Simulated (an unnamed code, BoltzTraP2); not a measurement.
**CePbS3 (invented, started as perovskite): deformation potentials from strained cells**

What does a small strain do to the gap and valleys of CePbS3 (invented, started as perovskite)? The cell was relaxed beforehand at this level; its volume lies 13.9 % under that of the starting entry.

Calculated with the unnamed code; DFT LDA, scalar-relativistic, plane waves, PAW.

## 1. The structure

The structure is cubic, space group Pm-3m (No. 221). Conventional cell: a = 5.156 Å, b = 5.156 Å, c = 5.156 Å, α = 90.00°, β = 90.00°, γ = 90.00°. Pb has 12 S at 3.65 Å nearest. Nearest to Ce lie 6 S at 2.58 Å. S has 2 Ce at 2.58 Å nearest. Farther neighbours and most contacts between anions are not listed.

As a file:

```cif
data_structure
_symmetry_space_group_name_H-M 'Pm-3m'
_symmetry_Int_Tables_number 221
_cell_length_a 5.1563
_cell_length_b 5.1563
_cell_length_c 5.1563
_cell_angle_alpha 90.000
_cell_angle_beta 90.000
_cell_angle_gamma 90.000
_cell_volume 137.09
loop_
_atom_site_label
_atom_site_type_symbol
_atom_site_symmetry_multiplicity
_atom_site_Wyckoff_symbol
_atom_site_fract_x
_atom_site_fract_y
_atom_site_fract_z
_atom_site_occupancy
Pb1 Pb 1 a 0.00000 0.00000 0.00000 1
Ce1 Ce 1 b 0.50000 0.50000 0.50000 1
S1 S 3 c 0.50000 0.50000 0.00000 1
```

## 2. Tight relaxation

The runs that follow take small differences, which need a base closer to rest than an ordinary relaxation gives.

input.yaml reads:

```yaml
crystal:
  lattice:
    - [5.1562991294, 0.0, 0.0]
    - [0.0, 5.1562991294, 0.0]
    - [0.0, 0.0, 5.1562991294]
  atoms:
    - { symbol: Pb, position: [0.0, 0.0, 0.0] }
    - { symbol: Ce, position: [0.5, 0.5, 0.5] }
    - { symbol: S, position: [0.5, 0.5, 0.0] }
    - { symbol: S, position: [0.5, 0.0, 0.5] }
    - { symbol: S, position: [0.0, 0.5, 0.5] }
kpoints:
  mp_grid: { grid: [8, 8, 8] }
hamiltonian:
  xc: lda
scf:
  occupations: { method: fixed }
output:
  forces: true
  stress: true
  eigenvalues: true
relax:
  adjacent_minimum: "off"
  f_tol: 0.001
  max_steps: 60
  cell: { stress_tol: 0.01 }
```

Launch:

```console
$ dft run input.yaml --threads 4 --pin off --max-ram 9216MiB --backend cpu --events-out ev --progress --plain --runs-dir out
```

Numbers of over 12 decimals in the logs are rounded to 6 here.

The log of the run:

```text
Engine: dft, x86_64-unknown-linux-gnu
Pseudopotentials: kind: paw
Pseudopotential: Pb, paw, valence charge 14, recommended cutoff 420 eV (normal), Pb.paw
Pseudopotential: Ce, paw, valence charge 12, recommended cutoff 420 eV (normal), Ce.paw
Pseudopotential: S, paw, valence charge 6, recommended cutoff 420 eV (normal), S.paw
Functional definition: SPW92
  exchange = slater_x
  correlation = pw_c
[...]
cell:  # Å, volume = 137.1457 Å³
    - [5.156963, 0, 0.0]
    - [0, 5.156963, 0]
    - [0.0, 0, 5.156963]
  atoms:
    - { symbol: Pb, position: [0, 0, 0] }
    - { symbol: Ce, position: [0.500000, 0.500000, 0.500000] }
    - { symbol: S, position: [0.500000, 0.500000, 0] }
    - { symbol: S, position: [0.500000, 0, 0.500000] }
    - { symbol: S, position: [0, 0.500000, 0.500000] }
[key lines of the parts left out:]
SCF converged after 5 iterations
Free energy (F): -20612.739167 eV
Fermi energy:    6.750875 eV
P = ⅓ Tr σ = 0.0000 GPa (0.000 kbar)
```

The job ended after 8.2 s (4 threads of Intel Xeon Platinum 8488C (Sapphire Rapids), shared host; peak memory 0.59 GiB; 31 s of CPU time).

Little changed from the start: no atom moved by 0.005 Å and no cell edge by 0.1 %.

Numbers from this step:

| Property | Result |
| --- | --- |
| free energy | -20612.7392 eV |
| pressure | 3.38e-6 GPa |
| energy per atom | -4122.5478 eV |
| volume per atom | 27.43 Å³ |
| VBM k | -0.5, -0.5, -0.5 |
| CBM k | 0.25, 0.25, 0.25 |
| gap on the ground-state mesh | 0.5662 eV |
| direct gap on the ground-state mesh | 0.6162 eV |

## 3. Curvature at the band edges

Central differences along 13 directions give the curvature at each extremum. Two step lengths are used, which the caption names.

input.yaml reads:

```yaml
crystal:
  lattice:
    - [5.1569632269, 0.0, 0.0]
    - [0.0, 5.1569632269, 0.0]
    - [0.0, 0.0, 5.1569632269]
  atoms:
    - { symbol: Pb, position: [0.0, 0.0, 0.0] }
    - { symbol: Ce, position: [0.5, 0.5, 0.5] }
    - { symbol: S, position: [0.5, 0.5, 0.0] }
    - { symbol: S, position: [0.5, 0.0, 0.5] }
    - { symbol: S, position: [0.0, 0.5, 0.5] }
kpoints:
  mp_grid: { grid: [8, 8, 8] }
hamiltonian:
  xc: lda
scf:
  occupations: { method: gaussian, width: 0.01 }
  n_extra_bands: 11
output:
  eigenvalues: true
  eigenstates:
    kpoints:
      - [0.0, 0.0, -0.5]
      - [0.00656605, 0.0, -0.5]
      - [0.0, 0.00656605, -0.5]
      - [0.0, 0.0, -0.49343395]
      - [0.004642898, 0.004642898, -0.5]
      - [0.004642898, -0.004642898, -0.5]
      - [0.004642898, 0.0, -0.495357102]
      - [0.004642898, 0.0, -0.504642898]
      [... 204 more points cut here ...]
checkpoint:
  read: start.run
  write: ck
  compress: false
  write_wavefunctions: false
  write_every: 100000
```

The log of the run:

```text
[...]
Crystal: 5 atoms, lattice volume = 137.146 Å³
Basis set: ecut = 420 eV, 2721 PW (Γ)
Bands: 33, of which v1, the nominal top of the filled ones, is band 22 counted from 1 (21 counted from 0)
Symmetry: 48 space group operations
[...]
k-points: 35 of 512
[...]
--- Band table (eV; the first three rows and the last of 35) ---
  k-point 0: bands = [... 18 lower, 5.4683, 6.1457, 6.1457, 6.1457, 7.9820, 8.3756, 8.3756, 8.3756, ... 7 higher]
  k-point 1: bands = [... 18 lower, 5.4174, 5.8050, 6.1421, 6.1421, 7.9793, 8.2314, 8.2314, 8.3684, ... 7 higher]
  k-point 2: bands = [... 18 lower, 5.2543, 5.3005, 6.1378, 6.1378, 7.9731, 8.1110, 8.1110, 8.2230, ... 7 higher]
  k-point 34: bands = [... 18 lower, 3.5918, 6.7509, 6.7509, 6.7509, 7.9246, 7.9246, 7.9246, 7.9346, ... 7 higher]
[key lines of the parts left out:]
SCF converged after 7 iterations
Free energy (F): -20612.739167 eV
Fermi energy:    7.033872 eV
```

Elapsed: 6.9 s, on 4 threads; peak memory 0.78 GiB.

This step gave:

```yaml
gap: 0.5657 eV
least_direct_gap_at_the_extrema: 0.6162 eV
```

Principal masses from central differences at 0.008 and 0.03 1/Å; none where several bands meet, where no mass tensor could be fitted or where the gap at the point is too small for a parabola. Band extrema:

```tsv
band	point	k1	k2	k3	valleys in the zone	degeneracy	E - E_VBM (eV)	direct gap there (eV)	m1 (m_e)	m2 (m_e)	m3 (m_e)	DOS mass of one valley (m_e)	conductivity mass (m_e)	non-parabolicity (1/eV)
conduction	X	0	0	-0.5	3	1	0.5678	1.182	0.265	0.309	0.309	0.294	0.293	-
conduction	M	0	-0.5	-0.5	3	1	0.6086	0.6162	0.351	0.627	0.627	0.517	0.497	-
conduction	Γ-R 0.49	0.2474	0.2474	0.2472	8	1	0.5657	1.339	0.257	0.403	0.403	0.347	0.339	-
valence	R	-0.5	-0.5	-0.5	1	3	0	1.174	-	-	-	-	-	-
```

The refined gap is 0.566 eV, within a few meV of the value on the ground-state mesh. The valence top is threefold here, which spin–orbit coupling would split.

## 4. Strained cell: uniform, +0.5 %

Uniform scaling of the cell gives the volume potentials and the stiffness against it.

The cell differs from the one that the last finished run ended in (a 5.157 → 5.183 Å, b 5.157 → 5.183 Å, c 5.157 → 5.183 Å).

input.yaml reads:

```yaml
crystal:
  lattice:
    - [5.182748043, 0.0, 0.0]
    - [0.0, 5.182748043, 0.0]
    - [0.0, 0.0, 5.182748043]
  atoms:
    - { symbol: Pb, position: [0.0, 0.0, 0.0] }
    - { symbol: Ce, position: [0.5, 0.5, 0.5] }
    - { symbol: S, position: [0.5, 0.5, 0.0] }
    - { symbol: S, position: [0.5, 0.0, 0.5] }
    - { symbol: S, position: [0.0, 0.5, 0.5] }
kpoints:
  mp_grid: { grid: [6, 6, 6] }
hamiltonian:
  xc: lda
scf:
  occupations: { method: gaussian, width: 0.01 }
  n_extra_bands: 9
output:
  forces: true
  stress: true
  eigenvalues: true
  eigenstates:
    kpoints:
      - [0.0, 0.0, 0.5]
      - [0.0, 0.5, 0.0]
      - [0.5, 0.0, 0.0]
      - [0.0, 0.5, 0.5]
      - [0.5, 0.0, 0.5]
      - [0.5, 0.5, 0.0]
      - [-0.24739397, -0.24739397, -0.247219311]
      - [-0.24739397, -0.24739397, 0.247219311]
      - [-0.24739397, -0.247219311, -0.24739397]
      - [-0.24739397, 0.247219311, -0.24739397]
      - [-0.24739397, -0.247219311, 0.24739397]
      - [-0.24739397, 0.247219311, 0.24739397]
      - [0.5, 0.5, 0.5]
  write_potential: true
  volumetric_format: npy
```

The log of the run:

```text
[...]
Crystal: 5 atoms, lattice volume = 139.213 Å³
Basis set: ecut = 420 eV, 2777 PW (Γ)
Bands: 31, of which v1, the nominal top of the filled ones, is band 22 counted from 1 (21 counted from 0)
Symmetry: 48 space group operations
[...]
k-points: 20 of 216
[...]
k-point 0: bands = [... 18 lower, 5.3196, 5.9422, 5.9422, 5.9422, 7.7530, 8.1389, 8.1389, 8.1389, ... 5 higher]
  k-point 1: bands = [... 18 lower, 5.2362, 5.3896, 5.9361, 5.9361, 7.7488, 7.9588, 7.9588, 8.1274, ... 5 higher]
  k-point 2: bands = [... 18 lower, 5.0453, 5.0809, 5.9321, 5.9321, 7.6086, 7.7409, 7.8464, 7.8464, ... 5 higher]
  k-point 19: bands = [... 18 lower, 3.4261, 6.5743, 6.5743, 6.5743, 7.7015, 7.7015, 7.7015, 7.7149, ... 5 higher]
[key lines of the parts left out:]
SCF converged after 7 iterations
Free energy (F): -20612.733275 eV
Fermi energy:    6.853515 eV
P = ⅓ Tr σ = -0.9392 GPa (-9.392 kbar)
```

It took 1.9 s on 4 threads; peak memory 0.53 GiB.

From the run's Fermi level; bands 1 to 22 are filled. Levels at the listed points:

```tsv
k1	k2	k3	band 20 (eV)	band 21 (eV)	band 22 (eV)	band 23 (eV)	band 24 (eV)	band 25 (eV)
0	0	0.5	-1.634	-0.9215	-0.9215	0.2792	0.8837	0.9671
0	0.5	0	-1.634	-0.9215	-0.9215	0.2792	0.8837	0.9671
0.5	0	0	-1.634	-0.9215	-0.9215	0.2792	0.8837	0.9671
0	0.5	0.5	-2.332	-0.9559	-0.287	0.3255	0.7814	0.7814
0.5	0	0.5	-2.332	-0.9559	-0.287	0.3255	0.7814	0.7814
0.5	0.5	0	-2.332	-0.9559	-0.287	0.3255	0.7814	0.7814
-0.2474	-0.2474	-0.2472	-1.327	-1.327	-1.035	0.2839	0.9213	0.9213
-0.2474	-0.2474	0.2472	-1.327	-1.327	-1.035	0.2839	0.9213	0.9213
-0.2474	-0.2472	-0.2474	-1.327	-1.327	-1.035	0.2839	0.9213	0.9213
-0.2474	0.2472	-0.2474	-1.327	-1.327	-1.035	0.2839	0.9213	0.9213
-0.2474	-0.2472	0.2474	-1.327	-1.327	-1.035	0.2839	0.9213	0.9213
-0.2474	0.2472	0.2474	-1.327	-1.327	-1.035	0.2839	0.9213	0.9213
0.5	0.5	0.5	-0.2792	-0.2792	-0.2792	0.848	0.848	0.848
```

The pressure is -0.94 GPa.

The run ends at a pressure of -0.94 GPa.

## 5. Strained cell: uniform, -0.5 %

The same strain reversed: the difference of the two runs gives the linear term.

The cell differs from the one that the last finished run ended in (a 5.183 → 5.131 Å, b 5.183 → 5.131 Å, c 5.183 → 5.131 Å).

Changes to input.yaml since step 4:

```diff
@@ -2,5 +2,5 @@
   lattice:
-    - [5.182748043, 0.0, 0.0]
-    - [0.0, 5.182748043, 0.0]
-    - [0.0, 0.0, 5.182748043]
+    - [5.1311784108, 0.0, 0.0]
+    - [0.0, 5.1311784108, 0.0]
+    - [0.0, 0.0, 5.1311784108]
   atoms:
```

The log of the run:

```text
[...]
Crystal: 5 atoms, lattice volume = 135.099 Å³
Basis set: ecut = 420 eV, 2601 PW (Γ)
Bands: 31, of which v1, the nominal top of the filled ones, is band 22 counted from 1 (21 counted from 0)
Symmetry: 48 space group operations
[...]
k-points: 20 of 216
[...]
k-point 0: bands = [... 18 lower, 5.6199, 6.3544, 6.3544, 6.3544, 8.2152, 8.6170, 8.6170, 8.6170, ... 5 higher]
  k-point 1: bands = [... 18 lower, 5.5312, 5.7638, 6.3497, 6.3497, 8.2103, 8.4062, 8.4062, 8.6047, ... 5 higher]
  k-point 2: bands = [... 18 lower, 5.3459, 5.3666, 6.3467, 6.3467, 8.0096, 8.2012, 8.3017, 8.3017, ... 5 higher]
  k-point 19: bands = [... 18 lower, 3.7621, 6.9311, 6.9311, 6.9311, 8.1516, 8.1516, 8.1516, 8.1578, ... 5 higher]
[key lines of the parts left out:]
SCF converged after 7 iterations
Free energy (F): -20612.733120 eV
Fermi energy:    7.219642 eV
P = ⅓ Tr σ = 1.0026 GPa (10.026 kbar)
```

Run time: 2.6 s. Hardware: 4 threads; peak memory 0.54 GiB.

From the run's Fermi level; bands 1 to 22 are filled. Levels at the listed points:

```tsv
k1	k2	k3	band 20 (eV)	band 21 (eV)	band 22 (eV)	band 23 (eV)	band 24 (eV)	band 25 (eV)
0	0	0.5	-1.661	-0.873	-0.873	0.2886	0.9775	1.06
0	0.5	0	-1.661	-0.873	-0.873	0.2886	0.9775	1.06
0.5	0	0	-1.661	-0.873	-0.873	0.2886	0.9775	1.06
0	0.5	0.5	-2.439	-0.896	-0.296	0.3224	0.8534	0.8534
0.5	0	0.5	-2.439	-0.896	-0.296	0.3224	0.8534	0.8534
0.5	0.5	0	-2.439	-0.896	-0.296	0.3224	0.8534	0.8534
-0.2474	-0.2474	-0.2472	-1.381	-1.381	-1.079	0.2788	1.003	1.003
-0.2474	-0.2474	0.2472	-1.381	-1.381	-1.079	0.2788	1.003	1.003
-0.2474	-0.2472	-0.2474	-1.381	-1.381	-1.079	0.2788	1.003	1.003
-0.2474	0.2472	-0.2474	-1.381	-1.381	-1.079	0.2788	1.003	1.003
-0.2474	-0.2472	0.2474	-1.381	-1.381	-1.079	0.2788	1.003	1.003
-0.2474	0.2472	0.2474	-1.381	-1.381	-1.079	0.2788	1.003	1.003
0.5	0.5	0.5	-0.2886	-0.2886	-0.2886	0.9319	0.9319	0.9319
```

The pressure is 1.00 GPa.

The run ends at a pressure of 1.00 GPa.

## 6. Strained cell: along z, +0.5 %

A stretch along z lowers the symmetry: it can split degenerate edges and shift valleys on the z axis against those on x and y.

The cell differs from the one that the last finished run ended in (a 5.131 → 5.157 Å, b 5.131 → 5.157 Å, c 5.131 → 5.183 Å).

Changes to input.yaml since step 5:

```diff
@@ -2,5 +2,5 @@
   lattice:
-    - [5.1311784108, 0.0, 0.0]
-    - [0.0, 5.1311784108, 0.0]
-    - [0.0, 0.0, 5.1311784108]
+    - [5.1569632269, 0.0, 0.0]
+    - [0.0, 5.1569632269, 0.0]
+    - [0.0, 0.0, 5.182748043]
   atoms:
```

The log of the run:

```text
[...]
Crystal: 5 atoms, lattice volume = 137.831 Å³
Basis set: ecut = 420 eV, 2721 PW (Γ)
Bands: 31, of which v1, the nominal top of the filled ones, is band 22 counted from 1 (21 counted from 0)
Symmetry: 16 space group operations
[...]
k-points: 40 of 216
[...]
k-point 0: bands = [... 18 lower, 5.4220, 6.0632, 6.0844, 6.0844, 7.9050, 8.2938, 8.2938, 8.3002, ... 5 higher]
  k-point 1: bands = [... 18 lower, 5.3284, 5.5053, 6.0789, 6.0789, 7.9007, 8.1068, 8.1068, 8.2885, ... 5 higher]
  k-point 2: bands = [... 18 lower, 5.1483, 5.1738, 6.0750, 6.0750, 7.7476, 7.8927, 7.9974, 7.9974, ... 5 higher]
  k-point 39: bands = [... 18 lower, 3.5388, 6.6857, 6.6857, 6.7028, 7.8492, 7.8494, 7.8494, 7.8591, ... 5 higher]
[key lines of the parts left out:]
SCF converged after 7 iterations
Free energy (F): -20612.738038 eV
Fermi energy:    6.976861 eV
P = ⅓ Tr σ = -0.3183 GPa (-3.183 kbar)
```

Wall time 2.7 s (4 threads); peak memory 0.57 GiB.

From the run's Fermi level; bands 1 to 22 are filled. Levels at the listed points:

```tsv
k1	k2	k3	band 20 (eV)	band 21 (eV)	band 22 (eV)	band 23 (eV)	band 24 (eV)	band 25 (eV)
0	0	0.5	-1.651	-0.9021	-0.9021	0.2903	0.9122	0.9958
0	0.5	0	-1.643	-0.9241	-0.9009	0.2742	0.9114	0.993
0.5	0	0	-1.643	-0.9241	-0.9009	0.2742	0.9114	0.993
0	0.5	0.5	-2.352	-0.9302	-0.2988	0.3274	0.7988	0.8012
0.5	0	0.5	-2.352	-0.9302	-0.2988	0.3274	0.7988	0.8012
0.5	0.5	0	-2.383	-0.958	-0.2813	0.312	0.8069	0.8069
-0.2474	-0.2474	-0.2472	-1.349	-1.346	-1.052	0.2798	0.9451	0.9456
-0.2474	-0.2474	0.2472	-1.349	-1.346	-1.052	0.2798	0.9451	0.9456
-0.2474	-0.2472	-0.2474	-1.349	-1.347	-1.052	0.2798	0.9451	0.9456
-0.2474	0.2472	-0.2474	-1.349	-1.347	-1.052	0.2798	0.9451	0.9456
-0.2474	-0.2472	0.2474	-1.349	-1.347	-1.052	0.2798	0.9451	0.9456
-0.2474	0.2472	0.2474	-1.349	-1.347	-1.052	0.2798	0.9451	0.9456
0.5	0.5	0.5	-0.2912	-0.2912	-0.2741	0.8724	0.8725	0.8725
```

At this level the gap is 0.55 eV on the k-mesh of the self-consistent run, which can miss the band edges.

## 7. Strained cell: along z, -0.5 %

The same strain reversed: the difference of the two runs gives the linear term.

The cell differs from the one that the last finished run ended in (c 5.183 → 5.131 Å).

Changes to input.yaml since step 6:

```diff
@@ -4,3 +4,3 @@
     - [0.0, 5.1569632269, 0.0]
-    - [0.0, 0.0, 5.182748043]
+    - [0.0, 0.0, 5.1311784108]
   atoms:
```

The log of the run:

```text
[...]
Crystal: 5 atoms, lattice volume = 136.460 Å³
Basis set: ecut = 420 eV, 2681 PW (Γ)
Bands: 31, of which v1, the nominal top of the filled ones, is band 22 counted from 1 (21 counted from 0)
Symmetry: 16 space group operations
[...]
k-points: 40 of 216
[...]
k-point 0: bands = [... 18 lower, 5.5259, 6.2072, 6.2072, 6.2299, 8.0590, 8.4511, 8.4574, 8.4574, ... 5 higher]
  k-point 1: bands = [... 18 lower, 5.4368, 5.6449, 6.2020, 6.2020, 8.0542, 8.2553, 8.2553, 8.4390, ... 5 higher]
  k-point 2: bands = [... 18 lower, 5.2406, 5.2714, 6.1987, 6.1987, 7.8672, 8.0453, 8.1468, 8.1468, ... 5 higher]
  k-point 39: bands = [... 18 lower, 3.6493, 6.7995, 6.8157, 6.8157, 7.9990, 7.9990, 7.9999, 8.0081, ... 5 higher]
[key lines of the parts left out:]
SCF converged after 7 iterations
Free energy (F): -20612.738006 eV
Fermi energy:    7.093141 eV
P = ⅓ Tr σ = 0.3288 GPa (3.288 kbar)
```

The job ended after 2.5 s (4 threads; peak memory 0.57 GiB; 9.1 s of CPU time).

From the run's Fermi level; bands 1 to 22 are filled. Levels at the listed points:

```tsv
k1	k2	k3	band 20 (eV)	band 21 (eV)	band 22 (eV)	band 23 (eV)	band 24 (eV)	band 25 (eV)
0	0	0.5	-1.645	-0.8945	-0.8945	0.2773	0.9481	1.03
0	0.5	0	-1.651	-0.8958	-0.8711	0.294	0.9489	1.031
0.5	0	0	-1.651	-0.8958	-0.8711	0.294	0.9489	1.031
0	0.5	0.5	-2.394	-0.9234	-0.2844	0.3217	0.8332	0.8356
0.5	0	0.5	-2.394	-0.9234	-0.2844	0.3217	0.8332	0.8356
0.5	0.5	0	-2.387	-0.8945	-0.3017	0.3377	0.8274	0.8274
-0.2474	-0.2474	-0.2472	-1.361	-1.359	-1.062	0.2839	0.978	0.9786
-0.2474	-0.2474	0.2472	-1.361	-1.359	-1.062	0.2839	0.978	0.9786
-0.2474	-0.2472	-0.2474	-1.361	-1.359	-1.062	0.2839	0.9779	0.9786
-0.2474	0.2472	-0.2474	-1.361	-1.359	-1.062	0.2839	0.9779	0.9786
-0.2474	-0.2472	0.2474	-1.361	-1.359	-1.062	0.2839	0.9779	0.9786
-0.2474	0.2472	0.2474	-1.361	-1.359	-1.062	0.2839	0.9779	0.9786
0.5	0.5	0.5	-0.2936	-0.2775	-0.2775	0.9058	0.9058	0.9068
```

The run ends at a pressure of 0.33 GPa.

## 8. Strained cell: shear along [111], +0.5 %

A shear along [111] gives the trigonal potential and C44.

The cell differs from the one that the last finished run ended in (c 5.131 → 5.157 Å, α 90.0 → 89.4°, β 90.0 → 89.4°, γ 90.0 → 89.4°).

Changes to input.yaml since step 7:

```diff
@@ -2,5 +2,5 @@
   lattice:
-    - [5.1569632269, 0.0, 0.0]
-    - [0.0, 5.1569632269, 0.0]
-    - [0.0, 0.0, 5.1311784108]
+    - [5.1569632269, 0.0257848161, 0.0257848161]
+    - [0.0257848161, 5.1569632269, 0.0257848161]
+    - [0.0257848161, 0.0257848161, 5.1569632269]
   atoms:
```

The log of the run:

```text
[...]
Crystal: 5 atoms, lattice volume = 137.135 Å³
Basis set: ecut = 420 eV, 2675 PW (Γ)
Bands: 31, of which v1, the nominal top of the filled ones, is band 22 counted from 1 (21 counted from 0)
Symmetry: 12 space group operations
[...]
k-points: 32 of 216
[...]
k-point 0: bands = [... 18 lower, 5.5053, 6.1445, 6.1445, 6.1505, 7.9818, 8.3706, 8.3778, 8.3778, ... 5 higher]
  k-point 1: bands = [... 18 lower, 5.3949, 5.5759, 6.1396, 6.1425, 7.9773, 8.1763, 8.1861, 8.3635, ... 5 higher]
  k-point 2: bands = [... 18 lower, 5.2241, 5.2299, 6.1366, 6.1383, 7.8058, 7.9692, 8.0672, 8.0775, ... 5 higher]
  k-point 31: bands = [... 18 lower, 3.5914, 6.7414, 6.7582, 6.7582, 7.9208, 7.9261, 7.9261, 7.9320, ... 5 higher]
[key lines of the parts left out:]
SCF converged after 7 iterations
Free energy (F): -20612.738700 eV
Fermi energy:    7.038034 eV
P = ⅓ Tr σ = 0.0008 GPa (0.008 kbar)
```

The job ended after 2.2 s (4 threads; peak memory 0.56 GiB).

From the run's Fermi level; bands 1 to 22 are filled. Levels at the listed points:

```tsv
k1	k2	k3	band 20 (eV)	band 21 (eV)	band 22 (eV)	band 23 (eV)	band 24 (eV)	band 25 (eV)
0	0	0.5	-1.65	-0.9015	-0.9002	0.2799	0.9272	1.005
0	0.5	0	-1.65	-0.9015	-0.9002	0.2799	0.9272	1.005
0.5	0	0	-1.65	-0.9015	-0.9002	0.2799	0.9272	1.005
0	0.5	0.5	-2.374	-0.9297	-0.2926	0.3218	0.8146	0.8146
0.5	0	0.5	-2.374	-0.9297	-0.2926	0.3218	0.8146	0.8146
0.5	0.5	0	-2.374	-0.9297	-0.2926	0.3218	0.8146	0.8146
-0.2474	-0.2474	-0.2472	-1.32	-1.32	-1.04	0.307	0.9586	0.9586
-0.2474	-0.2474	0.2472	-1.378	-1.361	-1.06	0.27	0.9561	0.9618
-0.2474	-0.2472	-0.2474	-1.32	-1.32	-1.04	0.307	0.9586	0.9586
-0.2474	0.2472	-0.2474	-1.378	-1.361	-1.06	0.27	0.9561	0.9618
-0.2474	-0.2472	0.2474	-1.378	-1.361	-1.06	0.27	0.9562	0.9617
-0.2474	0.2472	0.2474	-1.378	-1.361	-1.06	0.27	0.9562	0.9617
0.5	0.5	0.5	-0.2966	-0.2798	-0.2798	0.8828	0.8881	0.8881
```

The run ends at a pressure of 0.00 GPa.

(Continued in part 2 of 2.)

[Launcher and loader lines and one remark on files are left out of these logs.]

[Logs are printed without paths, hosts, clocks, repeated set-up lines and the standing remarks that a program may print on its own settings, such as how far it seeks lower states.]

[Hosts, paths, dates, database ids (printed as entryN), source tags and the programs' standing remarks are cut or masked in the printed files.]
